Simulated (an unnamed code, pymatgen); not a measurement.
# Ta2Te2S: calculated diffraction lines

Space group R-3m (no. 166), a = 3.8002 Å, c = 29.9343 Å.

| site | atom | x | y | z |
| --- | --- | --- | --- | --- |
| 6c | Ta | 2/3 | 1/3 | 0.7052 |
| 6c | Te | 0 | 0 | 0.7670 |
| 3a | S | 0 | 0 | 0 |

The structure is made up (other elements in a known structure type) and was relaxed with DFT (PBE) in that symmetry; it need not be stable.

Give the powder pattern for neutrons of λ = 1 Å, 2θ from 0° to 40° (lines of intensity 1 or more; isotropic B of 0.71 Å² (Ta), 0.8 Å² (Te) and 1.2 Å² (S)).

```tsv
2θ (°)	d (Å)	I	hkl
5.745	9.9781	88.3	003
11.504	4.9891	5.7	006
17.292	3.3260	2.0	009
17.583	3.2713	9.4	101
17.898	3.2143	24.3	012
19.968	2.8840	72.6	015
22.105	2.6081	50.0	107
23.125	2.4945	3.2	0 0 12
23.347	2.4712	100.0	018
26.099	2.2144	4.1	1 0 10
27.586	2.0972	1.7	0 1 11
29.020	1.9956	16.2	0 0 15
30.514	1.9001	78.8	110
30.736	1.8867	43.7	1 0 13
31.076	1.8665	17.2	113
32.385	1.7930	2.8	0 1 14
32.710	1.7757	4.1	116
35.283	1.6498	2.6	119
35.434	1.6430	2.3	021
35.599	1.6357	5.9	202
35.807	1.6265	14.6	1 0 16
36.736	1.5867	20.4	205
37.573	1.5526	4.0	0 1 17
38.001	1.5358	16.4	027
38.633	1.5115	6.8	1 1 12
38.773	1.5063	34.5	208
```

The strongest lines are 018 at 23.35°, 003 at 5.75° and 110 at 30.51°. Calculated with pymatgen: kinematic powder neutron diffraction, constant wavelength, bound coherent scattering lengths of natural elements, Lorentz factor 1/(sin² θ cos θ), nuclear scattering alone. In this Laue class inequivalent planes fall at the same angle; a line is named by one strong member, which may differ between radiations.

Intensity goes as |F|² × multiplicity × Lorentz factor, with F = Σ b exp(−B s²) × Σ exp 2πi(hx + ky + lz) over the elements, s = sin θ/λ (b in fm):

| hkl | s (Å⁻¹) | Ta: b·T × phase sum | Te: b·T × phase sum | S: b·T × phase sum | abs F | m | L | I |
| --- | --- | --- | --- | --- | --- | --- | --- | --- |
| 018 | 0.202 | 6.71 × (5.93) | 5.61 × (3.95) | 2.71 × (3.00) | 70.1 | 6 | 24.9 | 100.0 |
| 0 0 15 | 0.251 | 6.61 × (-5.29) | 5.52 × (-6.00) | 2.64 × (3.00) | 60.1 | 2 | 16.5 | 16.2 |
| 101 | 0.153 | 6.80 × (-4.16) | 5.69 × (0.64) | 2.77 × (3.00) | 16.3 | 6 | 43.3 | 9.4 |

For 018, |F| is 85 % of what all atoms in phase would give; for 101 it is 20 %.

Run times and hardware (Ta2Te2S), all on 4 threads of Arm Neoverse V2, shared host:

| program | run | level | atoms | k-mesh | cutoff | wall time |
| --- | --- | --- | --- | --- | --- | --- |
| pymatgen | neutron powder pattern | – | – | – | – | 1.1 s |
| unnamed code | cell relaxation | PBE | 5 | 8×8×8 | 420 eV | 39 s |

[Logs are printed without paths, hosts, clocks, repeated set-up lines and the standing remarks that a program may print on its own settings, such as how far it seeks lower states.]

[A formula made up here can match a known compound.]
